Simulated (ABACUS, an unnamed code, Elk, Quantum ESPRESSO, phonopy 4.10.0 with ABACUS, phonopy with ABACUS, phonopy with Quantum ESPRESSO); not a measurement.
# Li3Ta (Pm-3m): zone-centre modes from displaced atoms, part 2 of 2

Aim: the zone-centre modes of Li3Ta (Pm-3m) from the forces on displaced atoms, in more than one program.

Quantum ESPRESSO 7.5; DFT PBEsol, scalar-relativistic, plane waves, PseudoDojo norm-conserving pseudopotentials (first level; the others are named where they enter).

So far. Step 4 (Displaced cells, Quantum ESPRESSO PBEsol (own cell)): The largest force components lie between 0.028 and 0.051 eV/Å. Step 5 (Force constants by phonopy, Quantum ESPRESSO PBEsol …): The lowest optical mode at Γ lies at 166 cm⁻¹.

The structure was built from a prototype and need not be the compound's stable phase.

### Step 7. Displaced cells, ABACUS PBEsol (own cell)

Contents of forces.py:

```python
import os
import numpy as np
from ase.io import read, write
import re
import subprocess
from ase.calculators.calculator import Calculator, all_changes
from ase.data import atomic_masses, atomic_numbers
from ase.units import Bohr, GPa
from glob import glob

INPUT = """INPUT_PARAMETERS
calculation scf
basis_type pw
dft_functional pbesol
ecutwfc 66.0
pseudo_dir ../pseudo
smearing_method fd
smearing_sigma 0.00735
scf_thr 1e-10
scf_nmax 200
mixing_type broyden
mixing_beta 0.5
symmetry 1
cal_force 1
cal_stress 0
"""
KPT = "K_POINTS\n0\nGamma\n10 10 10 0 0 0\n"


class Abacus(Calculator):
    implemented_properties = ['energy', 'free_energy', 'forces', 'stress']

    def calculate(self, atoms=None, properties=None, system_changes=all_changes):
        super().calculate(atoms, properties, system_changes)
        a, d = self.atoms, self.directory
        elements = list(dict.fromkeys(a.symbols))
        stru = 'ATOMIC_SPECIES\n' + ''.join(f'{e} {atomic_masses[atomic_numbers[e]]:.4f} {e}.upf\n' for e in elements)
        stru += f'\nLATTICE_CONSTANT\n{1 / Bohr:.10f}\n\nLATTICE_VECTORS\n' + ''.join('%.10f %.10f %.10f\n' % tuple(v) for v in a.cell)
        stru += '\nATOMIC_POSITIONS\nDirect\n'
        for e in elements:
            x = a.get_scaled_positions(wrap=False)[a.symbols == e]
            stru += f'\n{e}\n0.0\n{len(x)}\n' + ''.join('%.10f %.10f %.10f 1 1 1\n' % tuple(v) for v in x)
        os.makedirs(d, exist_ok=True)
        for name, text in (('INPUT', INPUT), ('KPT', KPT), ('STRU', stru)):
            open(f'{d}/{name}', 'w').write(text)
        subprocess.run('abacus > abacus.out', shell=True, cwd=d, check=True)
        log = open(f'{d}/OUT.ABACUS/running_scf.log').read()
        if 'convergence has not been achieved' in log:
            raise RuntimeError('SCF not converged')
        rows = lambda head, n, k: np.array([l.split()[-3:] for l in log.split(head)[-1].split('\n') if len(l.split()) == k and re.search(r'\d\.\d', l)][:n], float)
        self.results['energy'] = self.results['free_energy'] = float(re.findall(r'!FINAL_ETOT_IS\s+(\S+)', log)[-1])
        self.results['forces'] = rows('TOTAL-FORCE (eV/Angstrom)', len(a), 4)
        if 'TOTAL-STRESS' in log:
            self.results['stress'] = -rows('TOTAL-STRESS (KBAR)', 3, 3).flat[[0, 4, 8, 5, 2, 1]] * 0.1 * GPa


def calculator(label):
    return Abacus(directory=label)

forces = []
for name in sorted(glob('POSCAR-*')):
    atoms = read(name, format='vasp')
    atoms.calc = calculator(name.replace('POSCAR', 'disp'))
    forces.append(atoms.get_forces())
    print(name, 'energy', round(atoms.get_potential_energy(), 6), 'eV  largest force', round(float(abs(forces[-1]).max()), 5), 'eV/A', flush=True)
np.save('forces.npy', np.array(forces))
```

Contents of POSCAR:

```
Ta Li
 1.0000000000000000
     4.0158567999999981    0.0000000000000000    0.0000000000000000
     0.0000000000000000    4.0158567999999981    0.0000000000000000
     0.0000000000000000    0.0000000000000000    4.0158567999999981
 Ta  Li 
   1   3
Direct
  0.0000000000000000  0.0000000000000000  0.0000000000000000
  0.0000000000000000  0.5000000000000000  0.5000000000000000
  0.5000000000000000  0.0000000000000000  0.5000000000000000
  0.5000000000000000  0.5000000000000000  0.0000000000000000
```

Contents of displace.py:

```python
import phonopy
from phonopy.interface.calculator import read_crystal_structure, write_supercells_with_displacements

cell, info = read_crystal_structure('POSCAR', interface_mode='vasp')
ph = phonopy.Phonopy(cell, supercell_matrix=[1, 1, 1], primitive_matrix='P')
ph.generate_displacements(distance=0.01)
write_supercells_with_displacements('vasp', ph.supercell, ph.supercells_with_displacements)
ph.save('phonopy_disp.yaml')
print(len(ph.supercells_with_displacements), 'displaced supercells of', len(ph.supercell), 'atoms')
```

Started as:

```console
python displace.py
OMP_NUM_THREADS=2 python forces.py
```

The log of the run:

```text
Info: Local MPI proc number: 1,OpenMP thread number: 2,Total thread number: 2,Local thread limit: 256
POSCAR-001 energy -2351.400151 eV  largest force 0.05143 eV/A
Info: Local MPI proc number: 1,OpenMP thread number: 2,Total thread number: 2,Local thread limit: 256
POSCAR-002 energy -2351.40028 eV  largest force 0.02766 eV/A
```

Worked out from the results:

- net force left over, by displaced cell: 0, 0 eV/Å

The largest force components lie between 0.028 and 0.051 eV/Å.

### Step 8. Force constants by phonopy, ABACUS PBEsol (own cell)

Contents of phonons.py:

```python
import numpy as np
import phonopy

ph = phonopy.load('phonopy_disp.yaml', produce_fc=False, is_nac=False)
f = np.load('forces.npy')
ph.forces = f - f.mean(axis=1, keepdims=True)
ph.produce_force_constants()
ph.symmetrize_force_constants()
ph.run_qpoints([[0, 0, 0]])
print('THz', np.round(ph.qpoints.frequencies[0], 3))
ph.set_irreps([0, 0, 0], degeneracy_tolerance=0.05)
ph.show_irreps()
```

Started as:

```console
python phonons.py
```

The log of the run:

```text
THz [-0.     0.     0.     4.996  4.996  4.996 11.823 11.823 11.823 12.668
 12.668 12.668]

-------------------------------
  Irreducible representations
-------------------------------
q-point: [0. 0. 0.]
Point group: m-3m
Point group at q-point: m-3m

Original rotation matrices:

     1         2         3         4         5         6
 --------  --------  --------  --------  --------  --------
  1  0  0  -1  0  0   0 -1  0   0  1  0  -1  0  0   1  0  0
  0  1  0   0 -1  0   1  0  0  -1  0  0   0 -1  0   0  1  0
  0  0  1   0  0 -1   0  0  1   0  0 -1   0  0  1   0  0 -1

     7         8         9        10        11        12
 --------  --------  --------  --------  --------  --------
  0  1  0   0 -1  0   1  0  0  -1  0  0   0 -1  0   0  1  0
 -1  0  0   1  0  0   0 -1  0   0  1  0  -1  0  0   1  0  0
  0  0  1   0  0 -1   0  0 -1   0  0  1   0  0 -1   0  0  1

    13        14        15        16        17        18
 --------  --------  --------  --------  --------  --------
 -1  0  0   1  0  0   0  1  0   0 -1  0   0  0  1   0  0 -1
  0  1  0   0 -1  0   1  0  0  -1  0  0   1  0  0  -1  0  0
  0  0 -1   0  0  1   0  0 -1   0  0  1   0  1  0   0 -1  0

    19        20        21        22        23        24
 --------  --------  --------  --------  --------  --------
  0  0  1   0  0 -1   0  0  1   0  0 -1   0  0  1   0  0 -1
  0 -1  0   0  1  0  -1  0  0   1  0  0   0  1  0   0 -1  0
  1  0  0  -1  0  0   0 -1  0   0  1  0  -1  0  0   1  0  0

    25        26        27        28        29        30
 --------  --------  --------  --------  --------  --------
  0  0 -1   0  0  1   0  0 -1   0  0  1   0  0 -1   0  0  1
  1  0  0  -1  0  0   0 -1  0   0  1  0  -1  0  0   1  0  0
  0 -1  0   0  1  0  -1  0  0   1  0  0   0  1  0   0 -1  0

    31        32        33        34        35        36
 --------  --------  --------  --------  --------  --------
  0  0 -1   0  0  1   0  1  0   0 -1  0   1  0  0  -1  0  0
[...]
37        38        39        40        41        42
 --------  --------  --------  --------  --------  --------
[...]
43        44        45        46        47        48
 --------  --------  --------  --------  --------  --------
[...]
Transformation matrix:

 1.000  0.000  0.000
 0.000  1.000  0.000
 0.000  0.000  1.000

Rotation matrices after transformation matrix:

     E         i        C4        S4       C4^2       sgh
 --------  --------  --------  --------  --------  --------
[...]
C4        S4       C4^2       sgh       C2        sgd
 --------  --------  --------  --------  --------  --------
[...]
C4^2       sgh       C2        sgd       C3        S6
 --------  --------  --------  --------  --------  --------
[...]
C2        sgd       C3        S6        C4        S4
 --------  --------  --------  --------  --------  --------
[...]
C3        S6        C2        sgd       C3        S6
 --------  --------  --------  --------  --------  --------
[...]
C4        S4        C3        S6        C4        S4
 --------  --------  --------  --------  --------  --------
[...]
0  1  0   0 -1  0   0  0  1   0  0 -1   0  0  1   0  0 -1
  1  0  0  -1  0  0   1  0  0  -1  0  0   0 -1  0   0  1  0

    C3        S6        C2        sgd       C3        S6
 --------  --------  --------  --------  --------  --------
  0 -1  0   0  1  0  -1  0  0   1  0  0   0 -1  0   0  1  0
  0  0  1   0  0 -1   0  0  1   0  0 -1   0  0 -1   0  0  1
 -1  0  0   1  0  0   0  1  0   0 -1  0   1  0  0  -1  0  0

    C2        sgd       C3        S6        C4        S4
 --------  --------  --------  --------  --------  --------
 -1  0  0   1  0  0   0  1  0   0 -1  0   1  0  0  -1  0  0
  0  0 -1   0  0  1   0  0 -1   0  0  1   0  0 -1   0  0  1
  0 -1  0   0  1  0  -1  0  0   1  0  0   0  1  0   0 -1  0

Character table:

  1 (  -0.000): T1u
    ( 3,   0.0) ( 3, 180.0) ( 1,   0.0) ( 1, 180.0) ( 1, 180.0) ( 1,   0.0)
    ( 1,   0.0) ( 1, 180.0) ( 1, 180.0) ( 1,   0.0) ( 1, 180.0) ( 1,   0.0)
    ( 1, 180.0) ( 1,   0.0) ( 1, 180.0) ( 1,   0.0) ( 0,   0.0) ( 0,   0.0)
    ( 1, 180.0) ( 1,   0.0) ( 0,   0.0) ( 0,   0.0) ( 1,   0.0) ( 1, 180.0)
    ( 0,   0.0) ( 0,   0.0) ( 1, 180.0) ( 1,   0.0) ( 0,   0.0) ( 0,   0.0)
    ( 1,   0.0) ( 1, 180.0) ( 0,   0.0) ( 0,   0.0) ( 1,   0.0) ( 1, 180.0)
    ( 0,   0.0) ( 0,   0.0) ( 1, 180.0) ( 1,   0.0) ( 0,   0.0) ( 0,   0.0)
    ( 1, 180.0) ( 1,   0.0) ( 0,   0.0) ( 0,   0.0) ( 1,   0.0) ( 1, 180.0)

  4 (   4.996): T1u
    ( 3,   0.0) ( 3, 180.0) ( 1,   0.0) ( 1, 180.0) ( 1, 180.0) ( 1,   0.0)
    ( 1,   0.0) ( 1, 180.0) ( 1, 180.0) ( 1,   0.0) ( 1, 180.0) ( 1,   0.0)
    ( 1, 180.0) ( 1,   0.0) ( 1, 180.0) ( 1,   0.0) ( 0,   0.0) ( 0,   0.0)
    ( 1, 180.0) ( 1,   0.0) ( 0,   0.0) ( 0,   0.0) ( 1,   0.0) ( 1, 180.0)
    ( 0,   0.0) ( 0,   0.0) ( 1, 180.0) ( 1,   0.0) ( 0,   0.0) ( 0,   0.0)
    ( 1,   0.0) ( 1, 180.0) ( 0,   0.0) ( 0,   0.0) ( 1,   0.0) ( 1, 180.0)
    ( 0,   0.0) ( 0,   0.0) ( 1, 180.0) ( 1,   0.0) ( 0,   0.0) ( 0,   0.0)
    ( 1, 180.0) ( 1,   0.0) ( 0,   0.0) ( 0,   0.0) ( 1,   0.0) ( 1, 180.0)

  7 (  11.823): T2u
[...]
10 (  12.668): T1u
    ( 3,   0.0) ( 3, 180.0) ( 1,   0.0) ( 1, 180.0) ( 1, 180.0) ( 1,   0.0)
    ( 1,   0.0) ( 1, 180.0) ( 1, 180.0) ( 1,   0.0) ( 1, 180.0) ( 1,   0.0)
    ( 1, 180.0) ( 1,   0.0) ( 1, 180.0) ( 1,   0.0) ( 0,   0.0) ( 0,   0.0)
    ( 1, 180.0) ( 1,   0.0) ( 0,   0.0) ( 0,   0.0) ( 1,   0.0) ( 1, 180.0)
    ( 0,   0.0) ( 0,   0.0) ( 1, 180.0) ( 1,   0.0) ( 0,   0.0) ( 0,   0.0)
    ( 1,   0.0) ( 1, 180.0) ( 0,   0.0) ( 0,   0.0) ( 1,   0.0) ( 1, 180.0)
    ( 0,   0.0) ( 0,   0.0) ( 1, 180.0) ( 1,   0.0) ( 0,   0.0) ( 0,   0.0)
    ( 1, 180.0) ( 1,   0.0) ( 0,   0.0) ( 0,   0.0) ( 1,   0.0) ( 1, 180.0)
```

Worked out from the results:

```yaml
highest_optical_zone_centre_mode_no_lo_to_term: 422.6 cm⁻¹
lowest_optical_zone_centre_mode: 166.7 cm⁻¹
```

No LO-TO term; unit eigenvectors of the mass-weighted matrix. Modes at Γ, with each element's share of the kinetic energy:

```csv
mode,frequency (cm⁻¹),symmetry,Ta %,Li %
1,0.0,T1u,90,10
2,0.0,T1u,90,10
3,0.0,T1u,90,10
4,166.7,T1u,7,93
5,166.7,T1u,7,93
6,166.7,T1u,7,93
7,394.4,T2u,0,100
8,394.4,T2u,0,100
9,394.4,T2u,0,100
10,422.6,T1u,3,97
11,422.6,T1u,3,97
12,422.6,T1u,3,97
```

The highest optical mode goes from 422.7 cm⁻¹ in the first level to 422.6 cm⁻¹ in its own cell, of the same volume.

### Step 9. The two compared: Quantum ESPRESSO PBEsol PseudoDojo 66 (own cell) and ABACUS PBEsol PseudoDojo 66 (own cell)

Modes are matched by rank at each shared wavevector, so modes of unlike symmetry can be paired where their order differs.

Numbers from this step:

| Quantity | Value |
| --- | --- |
| root-mean-square difference | 0.13 cm⁻¹ |
| largest difference | 0.19 cm⁻¹ |

Mode numbers are those of the first run; the acoustic modes at Γ are left out. Frequencies side by side, by row:

```csv
q (reciprocal lattice),mode,Quantum ESPRESSO PBEsol PseudoDojo 66 (own cell) (cm⁻¹),ABACUS PBEsol PseudoDojo 66 (own cell) (cm⁻¹)
0 0 0,4,166.5,166.7
0 0 0,5,166.5,166.7
0 0 0,6,166.5,166.7
0 0 0,7,394.4,394.4
0 0 0,8,394.4,394.4
0 0 0,9,394.4,394.4
0 0 0,10,422.7,422.6
0 0 0,11,422.7,422.6
0 0 0,12,422.7,422.6
```

The largest difference on the solved modes is 0.19 cm⁻¹, 0.045 % of the first level's highest frequency.

### Step 10. Forces on displaced atoms, Elk PBEsol

An all-electron basis needs no pseudopotential; its forces carry a basis error. Each shift is made both ways, which removes forces left at rest.

This step: DFT PBEsol, all-electron LAPW, scalar-relativistic valence (Elk 11.2.3 (patched)).

Contents of forces.py:

```python
import os
import numpy as np
from ase.io import read, write
from ase.calculators.elk import ELK, ElkProfile
from glob import glob

def calculator(label):
    return ELK(profile=ElkProfile(command='elk', sppath=os.path.abspath('species') + '/'), directory=label, tasks=[0], xctype=22, ngridk=np.array((10, 10, 10)),
               rgkmax=8.0, gmaxvr=14.0, lmaxo=8, lmaxapw=10, stype=3, swidth=0.00367, epspot=1e-8, epsengy=1e-6, maxscl=200, mixtype=3, nempty=6)

forces = []
for name in sorted(glob('POSCAR-*')):
    atoms = read(name, format='vasp')
    atoms.calc = calculator(name.replace('POSCAR', 'disp'))
    forces.append(atoms.get_forces())
    print(name, 'energy', round(atoms.get_potential_energy(), 6), 'eV  largest force', round(float(abs(forces[-1]).max()), 5), 'eV/A', flush=True)
np.save('forces.npy', np.array(forces))
```

POSCAR is that of step 7.

Edit displace.py of step 7 so:

```diff
@@ -5,3 +5,3 @@
 ph = phonopy.Phonopy(cell, supercell_matrix=[1, 1, 1], primitive_matrix='P')
-ph.generate_displacements(distance=0.01)
+ph.generate_displacements(distance=0.03, is_plusminus=True)
 write_supercells_with_displacements('vasp', ph.supercell, ph.supercells_with_displacements)
```

Started as:

```console
python displace.py
OMP_NUM_THREADS=2 python forces.py
```

The log of the run:

```text
POSCAR-001 energy -425687.496909 eV  largest force 0.1551 eV/A
POSCAR-002 energy -425687.496913 eV  largest force 0.15545 eV/A
```

The run was cut off at its time limit.

The time allotted to this level ran out, so this level gives no phonons.

### Step 11. All levels side by side

Results are set side by side.

Optical modes at the zone centre, no LO-TO term. Levels:

```csv
level,volume (Å³/atom),highest (cm⁻¹),median (cm⁻¹),lowest optical (cm⁻¹),imaginary modes
Quantum ESPRESSO PBEsol PseudoDojo 66 (own cell),16.19,422.7,394.4,166.5,0
ABACUS PBEsol PseudoDojo 66 (own cell),16.19,422.6,394.4,166.7,0
```

The highest mode spans 422.6 to 422.7 cm⁻¹ over the rows.

### Step 12. Outcome

```yaml
space_group_after_relaxation: Pm-3m
highest_and_lowest_optical_mode_quantum_espresso_pbesol_pseudodojo_66_own_cell: 423 and 166 cm⁻¹
highest_and_lowest_optical_mode_abacus_pbesol_pseudodojo_66_own_cell: 423 and 167 cm⁻¹
highest_optical_zone_centre_mode_no_lo_to_term_first_level: 422.7 cm⁻¹
```

With Quantum ESPRESSO PBEsol the optical modes of Li3Ta at the zone centre run from 166 to 423 cm⁻¹, so it is stable at Γ. Each in its own relaxed cell, ABACUS PBEsol PseudoDojo 66 misses Quantum ESPRESSO PBEsol PseudoDojo 66 by 0.031 % of its highest frequency (root mean square). Where modes are paired by rank, a crossing of modes can hide larger changes than these shares show. No phonons were obtained from Elk PBEsol. No row of the table has an imaginary mode at the zone centre; other wavevectors were not solved. These are harmonic frequencies at zero temperature: anharmonic shifts and linewidths and thermal expansion are left out. Spin-orbit coupling is left out, which can matter for the heavy elements here. In a metal the frequencies hang on the k mesh and the smearing, most of all near Kohn anomalies. The unnamed code's run uses PAW files made for PBE under another functional. The structure is a hypothetical one, built on a prototype.

[Host names and launcher messages were left out of these logs when they were recorded.]

[Logs are printed without paths, hosts, clocks, repeated set-up lines and the standing remarks that a program may print on its own settings, such as how far it seeks lower states.]

[Hosts, paths, dates, database ids (printed as entryN), source tags and the programs' standing remarks are cut or masked in the printed files.]
